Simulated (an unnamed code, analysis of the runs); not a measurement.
# Scatterers in a linear Te chain, part 4 of 6

Which defect blocks the current most, and in which spin?

unnamed code; DFT PBE, plane waves, PAW; relaxation of a chain's period (the session's first sound run).

So far, conductance of the junction (G₀): step 5 (transmission, 13 atoms, spin none, defect F placed at the …) 2.1e-5.

## 7. Relaxation of the scattering region, 12 atoms, spin collinear, defect one Te replaced by Ta

This step: DFT PBE, plane waves, PAW; relaxation of a junction in a chain, ends held (unnamed code).

System of this step: linear Te chain, one Te replaced by Ta. The cell holds 12 atoms: 11 Te and 1 Ta. Cell: a = 7.500 Å, b = 7.500 Å, c = 33.606 Å, α = 90.0°, β = 90.0°, γ = 90.0°. Regions: held atoms, 7 atoms (7 Te); free atoms, 5 atoms (4 Te and 1 Ta). Vacuum lies along a and b. The structure's axis is c.

5 atoms at the defect are free to relax, while 7 stay where the perfect chain has them, so that the ends still repeat as a lead.

The input, input.yaml:

```yaml
crystal:
  lattice:
    - [7.5, 0.0, 0.0]
    - [0.0, 7.5, 0.0]
    - [0.0, 0.0, 33.6062853821]
  atoms:
    - { symbol: Te, position: [0.5, 0.5, 0.0] }
    - { symbol: Te, position: [0.5, 0.5, 0.081905029] }
    - { symbol: Te, position: [0.5, 0.5, 0.163810058] }
    - { symbol: Te, position: [0.5, 0.5, 0.245715087] }
    - { symbol: Te, position: [0.5, 0.5, 0.327620116] }
    - { symbol: Te, position: [0.5, 0.5, 0.409525145] }
    - { symbol: Ta, position: [0.5, 0.5, 0.5], spin: 2.0 }
    - { symbol: Te, position: [0.5, 0.5, 0.590474855] }
    - { symbol: Te, position: [0.5, 0.5, 0.672379884] }
    - { symbol: Te, position: [0.5, 0.5, 0.754284913] }
    - { symbol: Te, position: [0.5, 0.5, 0.836189942] }
    - { symbol: Te, position: [0.5, 0.5, 0.918094971] }
magnetization:
  spin_polarized: true
kpoints:
  mp_grid: { grid: [1, 1, 2] }
scf:
  occupations: { method: fermi_dirac, width: 0.05 }
hamiltonian:
  xc: pbe
relax:
  constraints: [{ sites: [0, 1, 2, 3, 9, 10, 11] }]
  f_tol: 0.03
  max_steps: 40
```

Started as:

```
$ dft run input.yaml --threads 4 --pin off --max-ram 8192MiB --backend cpu --events-out ev --progress --plain --runs-dir out
```

Numbers of over 12 decimals in the logs are rounded to 6 here.

What it wrote:

```text
[...]
Crystal: 12 atoms, lattice volume = 1890.354 Å³
Basis set: ecut = 420 eV, 36993 PW (Γ), exchange–correlation on 108×108×450 points (8 copies of the dense FFT grid, shifted against one another)
Bands: 115, of which v1, the nominal top of the filled ones, is band 95 counted from 1 (94 counted from 0)
Symmetry: 16 space group operations
[...]
k-points: 2
[...]
Starting moments: Σ|m| = 2 μB on 1 of 12 sites
[...]
SCF iter   1: F=—  HF=-86699.195482 eV  |F-HF|=—  |Δ(HF+E_count)|=         —  Δρ=4.63e-3 (↑4.63e-3 ↓4.49e-3)  dr2=7.02e0  dr2_m=4.74e-2  M=1.812 μB ∫|m|=2.681 μB  β_m=0.30  ethr=3.10e-3  ⟨swp⟩=6.8  Hψ=1675  notcnv=0  defer=3
[...]
spin=Collinear: LDOS preconditioning applied to the charge; magnetization (m = ρ↑ − ρ↓) channel mixes plain (no charge-response kernel on spin).
SCF iter   2: F=—  HF=-86699.041465 eV  |F-HF|=—  |Δ(HF+E_count)|=   1.54e-1  Δρ=3.68e-3 (↑2.95e-3 ↓3.68e-3)  dr2=3.59e0  dr2_m=3.54e-2  M=1.991 μB ∫|m|=2.838 μB  β_m=0.63  ethr=3.10e-3  ⟨swp⟩=2.0  Hψ=544  notcnv=0  defer=3
[...]
SCF iter  12: F=-86699.145258 eV  HF=-86699.145265 eV  |F-HF|=7.46e-6  |Δ(HF+E_count)|=   2.01e-6  Δρ=9.56e-6 (↑9.56e-6 ↓4.25e-6)  dr2=8.80e-6  dr2_m=4.98e-7  M=2.541 μB ∫|m|=4.128 μB  ethr=1.30e-9  ⟨swp⟩=2.0  Hψ=1468  notcnv=0
SCF 1 converged in 12 iterations: F = -86699.145258 eV  dr2 = 8.80e-6
[...]
relax step   1: F+E_penalty+E_count = -86699.14525797 eV  Δ(F+E_penalty+E_count) = +0.000e0 eV  max|allowed force component| = 2.465e0 eV/Å  Δτ_max = 0.0000 Å  (12 SCF iters, dr2 threshold 2.25e-5 eV, accepted)
[...]
Starting moments: Σ|m| = 2 μB on 1 of 12 sites; this step starts from the density that it was given
[...]
SCF iter  10: F=-86699.958413 eV  HF=-86699.958421 eV  |F-HF|=8.08e-6  |Δ(HF+E_count)|=   5.78e-6  Δρ=1.26e-5 (↑1.26e-5 ↓1.06e-5)  dr2=1.22e-5  dr2_m=1.85e-6  M=2.314 μB ∫|m|=3.449 μB  ethr=1.85e-9  ⟨swp⟩=1.0  Hψ=1362  notcnv=0
SCF 2 converged in 10 iterations: F = -86699.958413 eV  dr2 = 1.22e-5
relax step   2: F+E_penalty+E_count = -86699.95841264 eV  Δ(F+E_penalty+E_count) = -8.132e-1 eV  max|allowed force component| = 1.824e0 eV/Å  Δτ_max = 0.1948 Å  (10 SCF iters, dr2 threshold 1.00e-4 eV, accepted)
[...]
SCF iter  13: F=-86700.476494 eV  HF=-86700.476495 eV  |F-HF|=9.22e-7  |Δ(HF+E_count)|=   7.89e-5  Δρ=5.17e-6 (↑5.17e-6 ↓4.61e-6)  dr2=1.90e-6  dr2_m=3.44e-7  M=2.717 μB ∫|m|=3.688 μB  ethr=5.15e-10  ⟨swp⟩=1.0  Hψ=1702  notcnv=0
SCF 3 converged in 13 iterations: F = -86700.476494 eV  dr2 = 1.90e-6
relax step   3: F+E_penalty+E_count = -86700.47649416 eV  Δ(F+E_penalty+E_count) = -5.181e-1 eV  max|allowed force component| = 5.603e-1 eV/Å  Δτ_max = 0.1946 Å  (13 SCF iters, dr2 threshold 1.00e-4 eV, accepted)
[...]
relax step   4: F+E_penalty+E_count = -86700.46264011 eV  Δ(F+E_penalty+E_count) = +1.385e-2 eV  max|allowed force component| = 5.960e-1 eV/Å  Δτ_max = 0.1280 Å  (10 SCF iters, dr2 threshold 2.96e-5 eV, rejected (line search))
[...]
relax step   5: F+E_penalty+E_count = -86700.51350626 eV  Δ(F+E_penalty+E_count) = -3.701e-2 eV  max|allowed force component| = 1.289e-1 eV/Å  Δτ_max = 0.0598 Å  (12 SCF iters, accepted)
[...]
relax step   6: F+E_penalty+E_count = -86700.51499383 eV  Δ(F+E_penalty+E_count) = -1.488e-3 eV  max|allowed force component| = 1.166e-2 eV/Å  Δτ_max = 0.0113 Å  (7 SCF iters, dr2 threshold 1.04e-6 eV, accepted)
[...]
SCF iter   5: F=-86700.514994 eV  HF=-86700.514994 eV  |F-HF|=4.60e-9  |Δ(HF+E_count)|=   1.78e-8  Δρ=1.76e-7 (↑1.52e-7 ↓1.76e-7)  dr2=5.51e-9  dr2_m=2.61e-10  M=2.702 μB ∫|m|=3.643 μB  ethr=5.41e-12  ⟨swp⟩=2.0  Hψ=1543  notcnv=0
SCF 7 converged in 5 iterations: F = -86700.514994 eV  dr2 = 5.51e-9
relax step   7: F+E_penalty+E_count = -86700.51499398 eV  Δ(F+E_penalty+E_count) = -1.530e-7 eV  max|allowed force component| = 1.171e-2 eV/Å  Δτ_max = 0.0000 Å  (5 SCF iters, accepted)
SCF converged after 5 iterations
Magnetization: 2.7023 μB (95.8511 up, 93.1489 down)
Absolute magnetization: 3.6516 μB (∫|ρ↑−ρ↓|, with the PAW one-centre terms)
[...]
Per-site moments (μB) at R_I (Å): [(0.063721, 1.135416), (-0.00382671, 1.135416), (-0.049253, 1.135416), (0.042830, 1.123440), (0.118391, 1.123440), (-0.041121, 1.073590), (1.116292, 1.073590), (-0.041121, 1.073590), (0.118391, 1.123440), (0.042830, 1.123440), (-0.049253, 1.135416), (-0.00382671, 1.135416)]
Free energy (F): -86700.514994 eV
[...]
Internal energy: -86700.415378 eV  (E = F + TS)
E sigma→0 (E₀):  -86700.465186 eV
Entropy (-TS):   -0.099616 eV (-8.301 meV/atom)
Fermi energy:    -2.304818 eV
[...]
--- Forces (eV/Å), atoms counted from 1 ---
  atom   1  Te     0.00000000     0.00000000     0.00000000
  atom   2  Te     0.00000000    -0.00000000     0.25398652
  atom   3  Te     0.00000000     0.00000000    -0.17656274
  atom   4  Te     0.00000000     0.00000000     0.46309831
  atom   5  Te    -0.00000000     0.00000000     0.00696323
  atom   6  Te    -0.00000000     0.00000000     0.01171378
  atom   7  Ta     0.00000000     0.00000000     0.00000000
  atom   8  Te     0.00000000     0.00000000    -0.01171378
  atom   9  Te    -0.00000000     0.00000000    -0.00696323
  atom  10  Te     0.00000000     0.00000000    -0.46309831
  atom  11  Te     0.00000000     0.00000000     0.17656274
  atom  12  Te     0.00000000    -0.00000000    -0.25398652
  max |Σ_I F_I| component: 5.15e-26 eV/Å
--- Relaxed structure (7 steps of the walk, 6 accepted, 0 SCFs on fresh bases) ---
  F+E_penalty+E_count = -86700.51499398 eV   max|allowed force component| = 1.171e-2 eV/Å
  atoms:
    - { symbol: Te, position: [0.5, 0.5, 0.0] }
    - { symbol: Te, position: [0.5, 0.5, 0.081905029] }
    - { symbol: Te, position: [0.5, 0.5, 0.163810058] }
    - { symbol: Te, position: [0.5, 0.5, 0.245715] }
    - { symbol: Te, position: [0.5, 0.5, 0.326756] }
    - { symbol: Te, position: [0.5, 0.5, 0.422555] }
    - { symbol: Ta, position: [0.5, 0.5, 0.5] }
    - { symbol: Te, position: [0.5, 0.5, 0.577445] }
    - { symbol: Te, position: [0.5, 0.5, 0.673244] }
    - { symbol: Te, position: [0.5, 0.5, 0.754284913] }
    - { symbol: Te, position: [0.5, 0.5, 0.836189942] }
    - { symbol: Te, position: [0.5, 0.5, 0.918095] }
```

The job ended after 2 min (4 threads of Arm Neoverse V2, shared host; peak memory 3.7 GiB; 7.5 min of CPU time).

Relaxation path:

| step | energy less that of the first step (eV) | largest force component (eV/Å) |
| --- | --- | --- |
| 1 | 0.0000 | 2.4650 |
| 2 | -0.8132 | 1.8244 |
| 3 | -1.3312 | 0.5603 |
| 4 | -1.3174 | 0.5960 |
| 5 | -1.3682 | 0.1289 |
| 6 | -1.3697 | 0.0117 |
| 7 | -1.3697 | 0.0117 |

Relaxation step 4 was tried and not accepted.

Forces are held to the 16 operations that the run works with; a distortion that breaks them can't arise in this run.

The atoms that moved most (Å):

| atom | dx | dy | dz | length |
| --- | --- | --- | --- | --- |
| Te6 | 0.000 | 0.000 | 0.438 | 0.438 |
| Te8 | 0.000 | 0.000 | -0.438 | 0.438 |
| Te5 | 0.000 | 0.000 | -0.029 | 0.029 |
| Te9 | 0.000 | 0.000 | 0.029 | 0.029 |

Numbers from this step:

```
energy at zero smearing : -86700.4652 eV
total moment            : 2.702 μB
absolute moment         : 3.652 μB
```

Site moment by atom:

| atom | site moment (μB) |
| --- | --- |
| Te1 | 0.06 |
| Te2 | 0.00 |
| Te3 | -0.05 |
| Te4 | 0.04 |
| Te5 | 0.12 |
| Te6 | -0.04 |
| Ta7 | 1.12 |
| Te8 | -0.04 |
| Te9 | 0.12 |
| Te10 | 0.04 |
| Te11 | -0.05 |
| Te12 | 0.00 |

The largest force component on a free atom ends at 0.012 eV/Å, under the limit of 0.03. Ta ends nearest to Te at 2.60 Å and Te at 2.60 Å; its sphere holds +1.12 μB.

## 8. Transmission, 12 atoms, spin collinear, defect one Te replaced by Ta

This step: DFT PBE, plane waves, PAW; transmission of a junction in a chain (unnamed code).

The transmission is computed for this geometry, now with spin, unlike the transmission run before, since moments are present or seeded here.

The input, input.yaml:

```yaml
crystal:
  lattice:
    - [7.5, 0.0, 0.0]
    - [0.0, 7.5, 0.0]
    - [0.0, 0.0, 33.6062853821]
  atoms:
    - { symbol: Te, position: [0.5, 0.5, 0.0] }
    - { symbol: Te, position: [0.5, 0.5, 0.081905029] }
    - { symbol: Te, position: [0.5, 0.5, 0.163810058] }
    - { symbol: Te, position: [0.5, 0.5, 0.245715087] }
    - { symbol: Te, position: [0.5, 0.5, 0.3267561924], spin: 0.12 }
    - { symbol: Te, position: [0.5, 0.5, 0.4225548591] }
    - { symbol: Ta, position: [0.5, 0.5, 0.5], spin: 1.12 }
    - { symbol: Te, position: [0.5, 0.5, 0.5774451409] }
    - { symbol: Te, position: [0.5, 0.5, 0.6732438076], spin: 0.12 }
    - { symbol: Te, position: [0.5, 0.5, 0.754284913] }
    - { symbol: Te, position: [0.5, 0.5, 0.836189942] }
    - { symbol: Te, position: [0.5, 0.5, 0.918094971] }
magnetization:
  spin_polarized: true
kpoints:
  mp_grid: { grid: [1, 1, 4] }
scf:
  occupations: { method: fermi_dirac, width: 0.05 }
hamiltonian:
  xc: pbe
output:
  transmission:
    e_range: [-2, 2]
    de: 0.035
    kmesh: [1, 1]
    reduced_basis: true
    leads: [[11, 0]]
  dos: { projected: true, e_range: [-4, 3] }
  write_potential: true
  write_density: true
  volumetric_format: npy
```

What it wrote:

```text
[...]
Crystal: 12 atoms, lattice volume = 1890.354 Å³
Basis set: ecut = 420 eV, 36993 PW (Γ)
Bands: 115, of which v1, the nominal top of the filled ones, is band 95 counted from 1 (94 counted from 0)
Symmetry: 16 space group operations
[...]
k-points: 3 of 4
[...]
Starting moments: Σ|m| = 1.36 μB on 3 of 12 sites
[...]
SCF iter   1: F=—  HF=-86700.728908 eV  |F-HF|=—  |Δ(HF+E_count)|=         —  Δρ=5.73e-3 (↑5.73e-3 ↓5.70e-3)  dr2=6.16e0  dr2_m=5.29e-2  M=1.274 μB ∫|m|=1.564 μB  β_m=0.30  ethr=3.10e-3  ⟨swp⟩=7.2  Hψ=2725  notcnv=0  defer=5
[...]
SCF iter  17: F=-86700.550487 eV  HF=-86700.550487 eV  |F-HF|=3.33e-9  |Δ(HF+E_count)|=   2.26e-9  Δρ=3.14e-7 (↑3.14e-7 ↓3.06e-7)  dr2=6.63e-9  dr2_m=1.05e-9  M=2.778 μB ∫|m|=3.766 μB  ethr=1.13e-11  ⟨swp⟩=13.0  Hψ=3202  notcnv=0
SCF 1 converged in 17 iterations: F = -86700.550487 eV  dr2 = 6.63e-9
[...]
transmission: 84 of 504 steps passed
transmission: 126 of 504 steps passed
[...]
transmission: 504 of 504 steps passed
Symmetry: 8 space group operations
[...]
SCF iter   4: F=—  HF=-86700.550487 eV  |F-HF|=—  |Δ(HF+E_count)|=   6.40e-4  Δρ=1.55e-6 (↑1.55e-6 ↓1.05e-6)  dr2=4.90e-7  dr2_m=5.87e-9  M=2.778 μB ∫|m|=3.765 μB  ethr=5.29e-7  ⟨swp⟩=1.0  Hψ=1476  notcnv=0
an SCF along what the orbitals of the run's state read of its open shells (or to have them read: on a GPU, or by another smearing), with 8 of the crystal's symmetry operations given up, reached no lower state that the run goes on to. This is no proof of a minimum
[...]
SCF iter   3: F=—  HF=-86700.535564 eV  |F-HF|=—  |Δ(HF+E_count)|=   1.20e-1  Δρ=7.29e-4 (↑7.29e-4 ↓1.61e-4)  dr2=1.34e-1  dr2_m=2.27e-3  M=2.666 μB ∫|m|=3.666 μB  ethr=5.29e-7  ⟨swp⟩=1.0  Hψ=2137  notcnv=0
[...]
SCF converged after 17 iterations
Magnetization: 2.7785 μB (95.8892 up, 93.1108 down)
Absolute magnetization: 3.7746 μB (∫|ρ↑−ρ↓|, with the PAW one-centre terms)
[...]
Per-site moments (μB) at R_I (Å): [(0.069836, 1.135416), (-0.00395113, 1.135416), (-0.053039, 1.135416), (0.049104, 1.123440), (0.129135, 1.123440), (-0.042370, 1.073590), (1.122451, 1.073590), (-0.042370, 1.073590), (0.129135, 1.123440), (0.049104, 1.123440), (-0.053039, 1.135416), (-0.00395113, 1.135416)]
Free energy (F): -86700.550487 eV
[...]
Internal energy: -86700.452804 eV  (E = F + TS)
E sigma→0 (E₀):  -86700.501645 eV
Entropy (-TS):   -0.097684 eV (-8.140 meV/atom)
Fermi energy:    -2.302218 eV
[...]
--- Band table (eV; the first three rows and the last of 6) ---
  k-point 0 ↑: bands = [... 91 lower, -2.9675, -2.9458, -2.4876, -2.4040, -2.4040, -2.0877, -2.0877, -1.8850, ... 16 higher]
  k-point 1 ↑: bands = [... 91 lower, -2.8303, -2.8303, -2.4876, -2.4572, -2.4572, -2.0561, -2.0561, -1.8850, ... 16 higher]
  k-point 2 ↑: bands = [... 91 lower, -2.7458, -2.6571, -2.5208, -2.5208, -2.4876, -2.0998, -2.0277, -2.0277, ... 16 higher]
  k-point 2 ↓: bands = [... 91 lower, -2.6225, -2.3559, -2.3559, -2.0542, -1.9408, -1.9408, -1.6917, -1.6917, ... 16 higher]
--- Transmission ---
  basis      : 497 plane waves across, 42 finite elements along
  points     : 1, standing for a mesh of 1 x 1
[...]
filled         : 18.6 meV under the level at which it is neutral
    channels       : 3.000000e0 up, 3.000000e0 down
[...]
junction   : crystal 0 to crystal 0, 0.68 to 31.53 Å
    transmission   : 7.156559e-1 up, 6.499613e-1 down
    error estimate : 2.017635e-4 up, 1.805027e-4 down from the reduction of the transverse basis, at the most 9.778138e-4 at -0.845000 eV
    conductance    : 9.3884e13 S/m² at 300 K (9.3839e13 on every other energy)
[...]
resistance     : 8.2253e-3 Ω µm² beyond half of each lead's own
```

The job ended after 5.8 min (4 threads; peak memory 4.9 GiB).

Numbers from this step:

| Property | Result |
| --- | --- |
| energy at zero smearing | -86700.5016 eV |
| total moment | 2.778 μB |
| absolute moment | 3.775 μB |
| transmission at the energy nearest the Fermi level, spin up | 0.7157 |
| transmission at the energy nearest the Fermi level, spin down | 0.6500 |
| channels at the energy nearest the Fermi level, spin up | 3 |
| channels at the energy nearest the Fermi level, spin down | 3 |
| step of the lead's Hamiltonian | 76.3 meV |
| conductance of the junction | 0.6816 G₀ |

The transmission by energy, zero at the Fermi level:

| energy (eV) | spin up | spin down |
| --- | --- | --- |
| -2.00 | 0.868 | 0.938 |
| -1.90 | 0.883 | 0.942 |
| -1.79 | 0.909 | 0.951 |
| -1.69 | 0.982 | 0.968 |
| -1.58 | 1.44 | 1.00 |
| -1.51 | 2.86 | 1.05 |
| -1.48 | 2.76 | 1.10 |
| -1.37 | 1.60 | 1.69 |
| -1.23 | 1.35 | 2.52 |
| -1.12 | 1.34 | 1.82 |
| -1.02 | 1.43 | 1.69 |
| -0.92 | 1.69 | 1.85 |
| -0.81 | 2.29 | 2.38 |
| -0.70 | 2.99 | 2.85 |
| -0.60 | 2.27 | 1.89 |
| -0.49 | 1.79 | 1.24 |
| -0.39 | 1.44 | 0.968 |
| -0.28 | 1.20 | 0.823 |
| -0.18 | 0.997 | 0.733 |
| -0.07 | 0.819 | 0.674 |
| -0.01 | 0.716 | 0.650 |
| 0.07 | 0.627 | 0.637 |
| 0.17 | 0.521 | 0.629 |
| 0.28 | 0.442 | 0.601 |
| 0.38 | 0.382 | 0.505 |
| 0.48 | 0.334 | 0.380 |
| 0.59 | 0.291 | 0.296 |
| 0.69 | 0.234 | 0.255 |
| 0.80 | 0.215 | 0.237 |
| 0.91 | 0.198 | 0.262 |
| 1.01 | 0.183 | 0.0909 |
| 1.11 | 0.171 | 0.139 |
| 1.22 | 0.160 | 0.139 |
| 1.36 | 0.149 | 0.132 |
| 1.47 | 0.141 | 0.127 |
| 1.57 | 0.135 | 0.121 |
| 1.68 | 0.130 | 0.117 |
| 1.78 | 0.126 | 0.112 |
| 1.89 | 0.122 | 0.109 |
| 1.99 | 0.119 | 0.106 |

Table of open channels of the lead by energy, zero at the Fermi level:

| energy (eV) | spin up | spin down |
| --- | --- | --- |
| -2.000 | 3 | 3 |
| -1.895 | 3 | 3 |
| -1.790 | 3 | 3 |
| -1.685 | 3 | 3 |
| -1.615 | 3 | 3 |
| -1.510 | 3 | 3 |
| -1.405 | 3 | 3 |
| -1.300 | 3 | 3 |
| -1.195 | 3 | 3 |
| -1.090 | 3 | 3 |
| -0.985 | 3 | 3 |
| -0.915 | 3 | 3 |
| -0.810 | 3 | 3 |
| -0.705 | 3 | 3 |
| -0.600 | 3 | 3 |
| -0.495 | 3 | 3 |
| -0.390 | 3 | 3 |
| -0.285 | 3 | 3 |
| -0.215 | 3 | 3 |
| -0.110 | 3 | 3 |
| -0.005 | 3 | 3 |
| 0.100 | 3 | 3 |
| 0.205 | 3 | 3 |
| 0.310 | 3 | 3 |
| 0.415 | 3 | 3 |
| 0.485 | 3 | 3 |
| 0.590 | 3 | 3 |
| 0.695 | 1 | 3 |
| 0.800 | 1 | 3 |
| 0.905 | 1 | 1 |
| 1.010 | 1 | 1 |
| 1.115 | 1 | 1 |
| 1.185 | 1 | 1 |
| 1.290 | 1 | 1 |
| 1.395 | 1 | 1 |
| 1.500 | 1 | 1 |
| 1.605 | 1 | 1 |
| 1.710 | 1 | 1 |
| 1.815 | 1 | 1 |
| 1.885 | 1 | 1 |

Projected DOS an atom over height of the atomic layer and energy from the Fermi level. Layers: Te Te Te Te Te Te Ta Te Te Te Te Te (hydrogen named only where alone); broadened by a Gaussian of 0.15 eV, since few k-points sample the long cell.

Ten even steps from '0' (0.00 states/eV) to '9' (3.12 states/eV), each cell a mean:
```
000000500000
000000500000
111000600011
655331413355
335551815553
322451315422
420351715302
132135653123
143249794234
222238483222
515156465151
324247874242
262455555426
642641114624
646831013864
569821012896
223201010232
000001010000
000001010000
100011011000
000000000000
000000000000
```
Columns: height of the atomic layer (Å) from 0 to 30.9 (not evenly spaced); rows upwards: energy from the Fermi level (eV) from -3.98 to 1.47.

Site moment by atom:

| atom | site moment (μB) |
| --- | --- |
| Te1 | 0.07 |
| Te2 | 0.00 |
| Te3 | -0.05 |
| Te4 | 0.05 |
| Te5 | 0.13 |
| Te6 | -0.04 |
| Ta7 | 1.12 |
| Te8 | -0.04 |
| Te9 | 0.13 |
| Te10 | 0.05 |
| Te11 | -0.05 |
| Te12 | 0.00 |

The conductance is 0.682 G₀, with 3 spin-up and 3 spin-down channels open in the lead. The lead's Hamiltonian steps by 76.3 meV, which the program calls too much for a lead. The largest term of the program's error estimate is 16 %.

## 9. Conductance and thermopower from T(E), 12 atoms

This step: Landauer integrals over the computed T(E), interpolated linearly between its energies (analysis of the runs above).

Numbers from this step:

```
conductance at 300 K, interpolated from T(E) : 0.6818 G₀
thermopower at 300 K                         : 8.688 μV/K
Lorenz number over L0                        : 1.009
spin polarisation of the transmission        : 4.436 %
```

T(E) held rigid; rough near sharp steps of T(E). Table of conductance at 300 K by shift of the leads' level:

| shift of the leads' level (eV) | conductance at 300 K (G₀) |
| --- | --- |
| -1.65 | 1.05 |
| -1.55 | 1.51 |
| -1.45 | 1.76 |
| -1.40 | 1.71 |
| -1.30 | 2.00 |
| -1.20 | 1.81 |
| -1.10 | 1.58 |
| -1.05 | 1.57 |
| -0.95 | 1.70 |
| -0.85 | 2.10 |
| -0.75 | 2.66 |
| -0.65 | 2.41 |
| -0.60 | 2.08 |
| -0.50 | 1.57 |
| -0.40 | 1.24 |
| -0.30 | 1.04 |
| -0.20 | 0.894 |
| -0.15 | 0.831 |
| -0.05 | 0.725 |
| 0.05 | 0.645 |
| 0.15 | 0.586 |
| 0.20 | 0.560 |
| 0.30 | 0.503 |
| 0.40 | 0.426 |
| 0.50 | 0.349 |
| 0.60 | 0.290 |
| 0.65 | 0.266 |
| 0.75 | 0.235 |
| 0.85 | 0.226 |
| 0.95 | 0.204 |
| 1.05 | 0.153 |
| 1.10 | 0.154 |
| 1.20 | 0.151 |
| 1.30 | 0.144 |
| 1.40 | 0.138 |
| 1.45 | 0.135 |
| 1.55 | 0.129 |
| 1.65 | 0.125 |

T(E) held rigid; rough near sharp steps of T(E). Table of thermopower at 300 K by shift of the leads' level:

| shift of the leads' level (eV) | thermopower at 300 K (μV/K) |
| --- | --- |
| -1.6 | -27.0 |
| -1.4 | -2.90 |
| -1.2 | 13.0 |
| -1.0 | -5.92 |
| -0.8 | -17.0 |
| -0.6 | 20.9 |
| -0.4 | 14.8 |
| -0.2 | 10.8 |
| 0.0 | 8.69 |
| 0.2 | 6.80 |
| 0.4 | 13.8 |
| 0.6 | 12.8 |
| 0.8 | 3.26 |
| 1.0 | 22.5 |
| 1.2 | 2.60 |
| 1.4 | 3.30 |
| 1.6 | 2.82 |

The two levels move by half the bias each and T(E) is held rigid. Current from the zero-bias T(E) against bias:

| bias (V) | current from the zero-bias T(E) (μA) |
| --- | --- |
| 0.000 | 0 |
| 0.100 | 5.29 |
| 0.200 | 10.6 |
| 0.300 | 16.1 |
| 0.400 | 21.6 |
| 0.500 | 27.3 |
| 0.600 | 33.2 |
| 0.700 | 39.3 |
| 0.800 | 45.6 |
| 0.900 | 52.3 |
| 1.000 | 59.4 |
| 1.100 | 67.2 |
| 1.200 | 75.9 |
| 1.300 | 85.6 |
| 1.400 | 96.5 |
| 1.500 | 108 |
| 1.600 | 119 |
| 1.700 | 128 |
| 1.800 | 137 |
| 1.900 | 145 |
| 2.000 | 152 |

The thermopower is 8.69 μV/K. The Lorenz ratio is 1.01, where the Wiedemann-Franz law gives 1. Moving the level by up to 0.1 eV either way gives 7.0 to 10 μV/K.

(Part 4 of 6 ends here.)

[Logs are printed without paths, hosts, clocks, repeated set-up lines and the standing remarks that a program may print on its own settings, such as how far it seeks lower states.]

[Hosts, paths, dates, database ids (printed as entryN), source tags and the programs' standing remarks are cut or masked in the printed files.]
